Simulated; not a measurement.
# BaFeO3 (cubic perovskite) (Pm-3m): Hubbard U and Hund's J by constrained RPA

Wanted: the parameters of a Hubbard-Kanamori model for BaFeO3 (cubic perovskite) (Pm-3m).

Main program and level: unnamed code; non-magnetic LDA, then constrained RPA, plane waves, PAW.

### Step 1. The structure

The structure is cubic, space group Pm-3m (No. 221). The conventional cell has a = 3.794 Å, b = 3.794 Å, c = 3.794 Å, α = 90.00°, β = 90.00°, γ = 90.00°. Ba has 12 O at 2.68 Å nearest. Nearest to Fe lie 6 O at 1.90 Å. Nearest to O lie 2 Fe at 1.90 Å and 4 Ba at 2.68 Å. Farther neighbours and most contacts between anions are not listed.

The structure was relaxed with LDA. The structure type comes from a generator and need not be one that this composition takes. The structure was generated from a model, not taken from a measurement. The runs that relaxed it are not among those shown. The program's search for lower electronic states was switched off, so nothing shows that the state found is the lowest. Spin-orbit coupling is left out unless a step names it. The default PAW set here is soft_2. Its files were made with PBE.

### Step 2. LDA bands and orbital weights

This step: DFT, LDA, plane waves, PAW.

The input, input.yaml:

```yaml
crystal:
  lattice:
    - [0.0, -3.7943893, 0.0]
    - [0.0, 0.0, 3.7943893]
    - [-3.7943893, 0.0, 0.0]
  atoms:
    - { symbol: Ba, position: [0.0, 0.0, 0.0] }
    - { symbol: Fe, position: [0.5, 0.5, 0.5] }
    - { symbol: O, position: [0.5, 0.5, 0.0] }
    - { symbol: O, position: [0.5, 0.0, 0.5] }
    - { symbol: O, position: [0.0, 0.5, 0.5] }
kpoints:
  mp_grid: { grid: [6, 6, 6] }
  band_path:
    path:
      - [[0.0, 0.0, 0.0], [0.0, 0.5, 0.0], [0.5, 0.5, 0.0], [0.0, 0.0, 0.0], [0.5, 0.5, 0.5], [0.0, 0.5, 0.0]]
      - [[0.5, 0.5, 0.5], [0.5, 0.5, 0.0]]
    npoints: 10
hamiltonian:
  xc: lda
scf:
  occupations: { method: gaussian, width: 0.08 }
  n_extra_bands: 19
  max_iter: 150
  lower_state_search: "off"
output:
  eigenvalues: true
  forces: true
  stress: true
  fatbands: true
  write_density: true
  write_potential: true
  elf: true
  volumetric_format: npy
```

The run is started by

```
> dft run input.yaml --threads 4 --pin off --max-ram 9216MiB --backend cpu --events-out ev --progress --plain --runs-dir out
```

Numbers of over 12 decimals in the logs are rounded to 6 here.

Output:

```text
scf.n_extra_bands = 19 over 22 filled bands (N_el = 44.0): the run solves 41 bands
Engine: dft, aarch64-unknown-linux-gnu
Pseudopotentials: kind: paw
Pseudopotential: Ba, paw, valence charge 10, recommended cutoff 420 eV (normal), Ba.paw
Pseudopotential: Fe, paw, valence charge 16, recommended cutoff 420 eV (normal), Fe.paw
Pseudopotential: O, paw, valence charge 6, recommended cutoff 420 eV (normal), O.paw
Functional definition: SPW92
  exchange = slater_x
  correlation = pw_c
Crystal: 5 atoms, lattice volume = 54.629 Å³
Basis set: ecut = 420 eV, 1045 PW (Γ)
Bands: 41, of which v1, the nominal top of the filled ones, is band 22 counted from 1 (21 counted from 0)
Symmetry: 48 space group operations
Space group: Pm-3m (ITA 221), of the structure as read, at distance tolerance 3.8e-5 Å
k-points: 20 of 216
Non-local potential: Ba, projectors of the file, l = 0: 3, l = 1: 2, l = 2: 2, l = 3: 2
Non-local potential: Fe, projectors of the file, l = 0: 3, l = 1: 2, l = 2: 3, l = 3: 1
Non-local potential: O, projectors of the file, l = 0: 2, l = 1: 2, l = 2: 1
PAW form: soft (Blöchl's): semilocal exchange-correlation on the pseudo side does not see the compensation charge
PAW frozen core: Ba, regenerated for the run's functional, and the local potential with it (the file was generated under x = pbe(κ = 0.804, μ = 0.219515), c = pbe(β = 0.066725))
PAW frozen core: Fe, regenerated for the run's functional, and the local potential with it (the file was generated under x = pbe(κ = 0.804, μ = 0.219515), c = pbe(β = 0.066725))
PAW frozen core: O, regenerated for the run's functional, and the local potential with it (the file was generated under x = pbe(κ = 0.804, μ = 0.219515), c = pbe(β = 0.066725))
PAW one-centre angular grid: Ba, 194 points (default); XC on 64 Gauss nodes
PAW one-centre angular grid: Fe, 590 points (default); XC on 64 Gauss nodes
PAW one-centre angular grid: O, 110 points (default); XC on 64 Gauss nodes
Initial density: superposition of atomic densities (neutral atoms: chi_scale 0, normalization atom), corrected by the library's trained network
Initial wavefunctions: pseudopotential atomic-orbital guess
Functional: x = slater, c = lda
SCF iter   1: F=—  HF=-11867.362699 eV  |F-HF|=—  |Δ(HF+E_count)|=         —  Δρ=2.05e-2  dr2=1.89e-1  ethr=1.77e-3  ⟨swp⟩=6.7  Hψ=4172  notcnv=0  defer=141
preconditioner: auto → Kerker (q_TF=auto, 2.632 Å⁻¹)  [metal: Δε(μ)=0.020 eV  Ē_g=17.485 eV  σ=0.080 eV  W_gap=0.14  n_scr=18 (ndim 8)  ℏωp=30.1 eV  f_vac=0.000  D(μ)=8.70/eV (n_scr^D=146)]
SCF iter   2: F=—  HF=-11867.324197 eV  |F-HF|=—  |Δ(HF+E_count)|=   3.85e-2  Δρ=1.08e-2  dr2=6.16e-2  ethr=4.31e-4  ⟨swp⟩=2.0  Hψ=1190  notcnv=0  defer=235
SCF iter   3: F=—  HF=-11867.310854 eV  |F-HF|=—  |Δ(HF+E_count)|=   1.33e-2  Δρ=1.65e-3  dr2=1.27e-3  ethr=1.40e-4  ⟨swp⟩=2.0  Hψ=1032  notcnv=0  defer=235
SCF iter   4: F=—  HF=-11867.310534 eV  |F-HF|=—  |Δ(HF+E_count)|=   3.19e-4  Δρ=5.32e-4  dr2=2.09e-4  ethr=2.89e-6  ⟨swp⟩=1.9  Hψ=705  notcnv=0  defer=235
SCF iter   5: F=—  HF=-11867.310472 eV  |F-HF|=—  |Δ(HF+E_count)|=   6.25e-5  Δρ=1.58e-4  dr2=2.81e-5  ethr=4.75e-7  ⟨swp⟩=2.4  Hψ=925  notcnv=0  defer=235
SCF iter   6: F=—  HF=-11867.310467 eV  |F-HF|=—  |Δ(HF+E_count)|=   4.58e-6  Δρ=6.09e-5  dr2=3.33e-6  ethr=6.40e-8  ⟨swp⟩=2.4  Hψ=907  notcnv=0  defer=235
SCF iter   7: F=-11867.310467 eV  HF=-11867.310467 eV  |F-HF|=6.37e-9  |Δ(HF+E_count)|=   4.71e-7  Δρ=1.08e-5  dr2=3.79e-8  ethr=2.27e-10  ⟨swp⟩=15.7  Hψ=6548  notcnv=0
SCF 1 converged in 7 iterations: F = -11867.310467 eV  dr2 = 3.79e-8
  greatest PAW one-centre occupation: 1.001 electrons in one spin orbital (limit 2), on the Fe atom at site 1 (counted from 0), in its partial waves of l = 0
NSCF: frozen V_eff on 62 k-points
SCF converged after 7 iterations
Free energy (F): -11867.310467 eV
Harris-Foulkes:  -11867.310467 eV  (|F-HF|=6.37e-9)
Internal energy: -11867.283168 eV  (E = F + TS)
E sigma→0 (E₀):  -11867.296817 eV
Entropy (-TS):   -0.027299 eV (-5.460 meV/atom)
Fermi energy:    12.819421 eV
--- Per-component energies (eV) ---
  E_band       = -217.997577
  E_kinetic    = 1046.559007
  E_local      = -3941.583300  (includes V_loc(G=0)·N_el)
  E_nonlocal   = 428.270871
  E_hartree    = 1628.586931
  E_xc         = -505.327553
  E_vxc        = -572.055177  (∫ρ·V_xc dr)
  E_paw        = -6798.259953  (= ΣΔE_a)
  E_vpaw       = -436.357857  (= ΣTr[D̂ρ^β])
  E_aug_tail   = 0.008609  (compensation charges beyond the density's cutoff)
  E_ewald      = -3726.512596
  E_core_change = 0.974816  (= ΣΔE_core)
  E_smearing   = -0.027299  (= −TS)
  E_closure    = 0.000000  (closes the sum)
  Σ components = -11867.310467   (vs F -11867.310467, Δ=0.00e0)
--- Forces (eV/Å), atoms counted from 1 ---
  atom   1  Ba    -0.00000000     0.00000000     0.00000000
  atom   2  Fe    -0.00000000     0.00000000     0.00000000
  atom   3  O     -0.00000000     0.00000000     0.00000000
  atom   4  O     -0.00000000     0.00000000    -0.00000000
  atom   5  O     -0.00000000     0.00000000     0.00000000
  max |Σ_I F_I| component: 7.59e-29 eV/Å
--- Stress (GPa, compression-positive) ---
        0.033413       0.000000       0.000000
        0.000000       0.033413      -0.000000
        0.000000       0.000000       0.033413
  P = ⅓ Tr σ = 0.0334 GPa (0.334 kbar)
--- Band table (eV; the first three rows and the last of 20) ---
  k-point 0: bands = [... 18 lower, 10.9897, 10.9897, 11.8734, 11.8734, 11.8734, 12.3439, 12.3439, 17.3529, ... 15 higher]
  k-point 1: bands = [... 18 lower, 11.0357, 11.2407, 11.2407, 12.1186, 12.1186, 12.3484, 13.3304, 17.9236, ... 15 higher]
  k-point 2: bands = [... 18 lower, 10.9949, 10.9949, 11.0246, 12.3539, 12.7308, 12.7308, 14.2771, 19.1128, ... 15 higher]
  k-point 19: bands = [... 18 lower, 11.8209, 11.8209, 13.5349, 13.5349, 13.5349, 16.6391, 16.6391, 19.6055, ... 15 higher]
```

Run time: 2.5 s. Hardware: 4 threads of Arm Neoverse V2, shared host; peak memory 0.38 GiB.

In the SCF lines HF is the Harris–Foulkes energy and dr2 the Hartree energy of the density residual, in eV; the loop may stop once dr2 is under the threshold and the program's other checks hold. Hψ counts applications of the Hamiltonian.

Numbers from this step:

| Quantity | Value |
| --- | --- |
| pressure | 0.03341 GPa |

Electronic bands along the path, in eV, zero at the Fermi level:

| point | band 19 | band 20 | band 21 | band 22 | band 23 | band 24 | band 25 | band 26 |
| --- | --- | --- | --- | --- | --- | --- | --- | --- |
| Γ | -1.83 | -1.83 | -0.95 | -0.95 | -0.95 | -0.48 | -0.48 | 4.53 |
| halfway | -1.81 | -1.68 | -1.68 | -0.47 | -0.38 | -0.38 | 1.04 | 5.68 |
| X | -1.97 | -1.97 | -1.78 | -0.46 | 0.18 | 0.18 | 1.80 | 6.96 |
| halfway | -2.19 | -1.56 | -0.58 | 0.04 | 0.06 | 0.34 | 2.81 | 7.46 |
| M | -1.64 | -1.05 | -0.01 | -0.01 | 0.10 | 0.51 | 3.81 | 8.17 |
| halfway | -2.13 | -1.39 | -0.54 | -0.48 | -0.44 | 0.25 | 2.00 | 6.34 |
| Γ | -1.83 | -1.83 | -0.95 | -0.95 | -0.95 | -0.48 | -0.48 | 4.53 |
| halfway | -1.83 | -1.71 | -0.36 | -0.15 | -0.15 | 1.97 | 1.97 | 7.17 |
| R | -1.00 | -1.00 | 0.72 | 0.72 | 0.72 | 3.82 | 3.82 | 6.79 |
| halfway | -1.65 | -1.58 | -0.08 | 0.11 | 0.29 | 1.91 | 3.02 | 8.09 |
| X | -1.97 | -1.97 | -1.78 | -0.46 | 0.18 | 0.18 | 1.80 | 6.96 |
| jump to R | -1.00 | -1.00 | 0.72 | 0.72 | 0.72 | 3.82 | 3.82 | 6.79 |
| halfway | -1.51 | -1.02 | 0.36 | 0.38 | 0.38 | 2.35 | 3.82 | 7.44 |
| M | -1.64 | -1.05 | -0.01 | -0.01 | 0.10 | 0.51 | 3.81 | 8.17 |

Of the projections kept (Fe 3d, O 2p), the largest for each band there; the rest of the weight can lie on other orbitals:

```csv
point,band 19,band 20,band 21,band 22,band 23,band 24,band 25,band 26
Γ,Fe 3d 0.99,Fe 3d 0.99,O 2p 0.93,O 2p 0.93,O 2p 0.93,Fe 3d 0.87,Fe 3d 0.87,Fe 3d 0.01
X,O 2p 0.98,O 2p 0.98,Fe 3d 0.99,Fe 3d 0.88,Fe 3d 0.53,Fe 3d 0.53,Fe 3d 0.56,O 2p 0.08
M,O 2p 0.88,O 2p 0.99,Fe 3d 0.63,Fe 3d 0.63,Fe 3d 0.70,Fe 3d 0.72,O 2p 0.55,O 2p 0.06
Γ,Fe 3d 0.99,Fe 3d 0.99,O 2p 0.93,O 2p 0.93,O 2p 0.93,Fe 3d 0.87,Fe 3d 0.87,Fe 3d 0.01
R,O 2p 0.99,O 2p 0.99,Fe 3d 0.53,Fe 3d 0.53,Fe 3d 0.53,O 2p 0.56,O 2p 0.56,-
X,O 2p 0.98,O 2p 0.98,Fe 3d 0.99,Fe 3d 0.88,Fe 3d 0.53,Fe 3d 0.53,Fe 3d 0.56,O 2p 0.08
```

ELF in the ac plane at fractional y = 0.500, with atoms of Fe and O within 0.2 Å of it. It is the smooth field of the valence electrons, not physical close to the nuclei.

Values, 14 rows by 14 columns, each cell a mean:
```
0.02 0.03 0.07 0.37 0.71 0.81 0.67 0.55 0.73 0.81 0.66 0.24 0.05 0.03
0.06 0.05 0.06 0.21 0.52 0.74 0.77 0.75 0.77 0.70 0.45 0.13 0.05 0.05
0.29 0.21 0.11 0.10 0.24 0.43 0.54 0.56 0.51 0.38 0.20 0.09 0.13 0.24
0.72 0.62 0.39 0.15 0.11 0.14 0.16 0.17 0.16 0.13 0.11 0.20 0.45 0.66
0.82 0.80 0.65 0.27 0.14 0.25 0.35 0.37 0.33 0.21 0.13 0.38 0.70 0.81
0.66 0.74 0.75 0.36 0.18 0.42 0.66 0.71 0.61 0.33 0.16 0.51 0.77 0.73
0.38 0.61 0.76 0.40 0.18 0.47 0.78 0.85 0.71 0.37 0.17 0.56 0.75 0.55
0.56 0.69 0.76 0.38 0.18 0.44 0.72 0.78 0.66 0.35 0.16 0.54 0.77 0.67
0.81 0.80 0.69 0.30 0.15 0.30 0.44 0.47 0.42 0.25 0.14 0.43 0.74 0.81
0.76 0.68 0.45 0.17 0.12 0.15 0.18 0.18 0.18 0.14 0.11 0.24 0.52 0.71
0.43 0.33 0.17 0.10 0.17 0.30 0.38 0.40 0.36 0.27 0.15 0.10 0.21 0.37
0.08 0.07 0.06 0.17 0.45 0.69 0.76 0.76 0.75 0.65 0.39 0.11 0.06 0.07
0.03 0.03 0.07 0.33 0.68 0.80 0.69 0.61 0.74 0.80 0.62 0.21 0.05 0.03
0.02 0.03 0.08 0.43 0.76 0.81 0.56 0.38 0.66 0.82 0.72 0.29 0.06 0.02
```
Columns run along a (3.8 Å), rows up along c (3.8 Å). Atoms in or near the plane, at fractional coordinates: Fe at (0.50, 0.50), O at (0.50, 0.00), O at (0.00, 0.50).

Electrostatic potential energy in the ac plane at fractional y = 0.500, with atoms of Fe and O within 0.2 Å of it. With pseudopotentials it is smooth inside the atoms' cores, unlike the true potential.

Ten even steps from '0' (-45 eV) to '9' (17 eV), each cell a mean:
```
99999521369999
99999754589999
99999987899999
99999866789999
67998532368986
23686200137853
02585100026741
12686200036852
46897421258975
89999765689999
99999988899999
99999865699999
99999622379999
99998410269999
```
Columns run along a (3.8 Å; values clipped at the 3rd and 97th percentile), rows up along c (3.8 Å). Atoms in or near the plane, at fractional coordinates: Fe at (0.50, 0.50), O at (0.50, 0.00), O at (0.00, 0.50).

(Continued in part 2 of 2.)

[Paths, hosts, dates, memory and timing lines, banners, echoed tables and standing remarks are left out of the program output.]

[Logs are printed without paths, hosts, clocks, repeated set-up lines and the standing remarks that a program may print on its own settings, such as how far it seeks lower states.]

[Runs of the session that timed out or met a known fault of the program may be left out.]

[Hosts, paths, dates, database ids (printed as entryN), source tags and the programs' standing remarks are cut or masked in the printed files.]
